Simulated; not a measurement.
Consider ZnCdTeSe (zincblende [001] superlattice).

The cell holds 16 atoms: 4 Cd, 4 Se, 4 Zn and 4 Te. Its edges and angles: a = 4.248 Å, b = 4.238 Å, c = 23.997 Å, α = 90.0°, β = 90.0°, γ = 90.0°. It derives from CdSe. Regions: CdSe, 8 atoms (4 Cd and 4 Se); ZnTe, 8 atoms (4 Zn and 4 Te). The structure's axis is c.

```xyz
16
Lattice="4.2478 0.0000 0.0000 0.0000 4.2384 0.0000 0.0000 0.0000 23.9975" Properties=species:S:1:pos:R:3 pbc="T T T"
Cd    0.0000    0.0000    0.8314
Se    2.1239    0.0000    2.3370
Cd    2.1239    2.1192    3.8494
Se    0.0000    2.1192    5.3487
Cd    0.0000    0.0000    6.8579
Se    2.1239    0.0000    8.3576
Cd    2.1239    2.1192    9.8656
Se    0.0000    2.1192   11.3764
Zn    0.0000    0.0000   12.6382
Te    2.1239    0.0000   14.1236
Zn    2.1239    2.1192   15.6162
Te    0.0000    2.1192   17.1095
Zn    0.0000    0.0000   18.6080
Te    2.1239    0.0000   20.1006
Zn    2.1239    2.1192   21.6002
Te    0.0000    2.1192   23.0819
```

The structure was relaxed with LDA. The runs that relaxed it are not among those shown. Spin-orbit coupling is left out unless a run names it. PAW set soft_2, made with PBE.

Gaps computed with an electronic-structure code without a self-energy: LDA 0.48 eV and HSE06 1.56 eV.

**Question.** Estimate the G0W0@LDA gap with 4×4×2 mesh, 1289 empty bands, screening to 120 eV, default PAW files.

About 1.28 eV: on its mesh the run moves the gap from 0.47 eV by +0.81 eV. Among the scalar-relativistic levels given, HSE06 is nearest (+0.28 eV). Bands and cutoff are finite, so the gap is not at the basis limit. The miss can reach some tenths of an eV and take either sign; the mesh is an error of its own. The 4×4×2 mesh is coarse for this cell (its supercell is 17 Å along the shortest edge). The RPA ε∞ on it, from the LDA start, is 13.14, 18.40 and 22.67; such meshes misread the long-range screening, most where the gap is narrow. The many-body steps are scalar-relativistic: spin-orbit coupling is not in them.

Wall times of the underlying runs (ZnCdTeSe, 16 atoms, cutoff 420 eV), all on 1 × NVIDIA H100 80GB HBM3 (shared by up to 6 runs) with 3 threads of AMD EPYC 7R13 (Zen 3), shared host:

| run | level | k-mesh | empty bands | screening cutoff | frequencies | wall time |
| --- | --- | --- | --- | --- | --- | --- |
| SCF and bands | LDA | 6×6×2 | – | – | – | 18 s |
| G0W0 | LDA | 4×4×2 | 1289 | 120 eV | contour deformation | 7.5 min |
| SCF and bands | HSE06 | 4×4×1 | – | – | – | 2.7 min |

[Paths, hosts, dates, memory and timing lines, banners, echoed tables and standing remarks are left out of the program output.]

[Logs are printed without paths, hosts, clocks, repeated set-up lines and the standing remarks that a program may print on its own settings, such as how far it seeks lower states.]

[Runs of the session that timed out or met a known fault of the program may be left out.]

[Cells called generated may have been cut or substituted from an entry of the Crystallography Open Database or the Materials Project.]

[Hosts, paths, dates, database ids (printed as entryN), source tags and the programs' standing remarks are cut or masked in the printed files.]
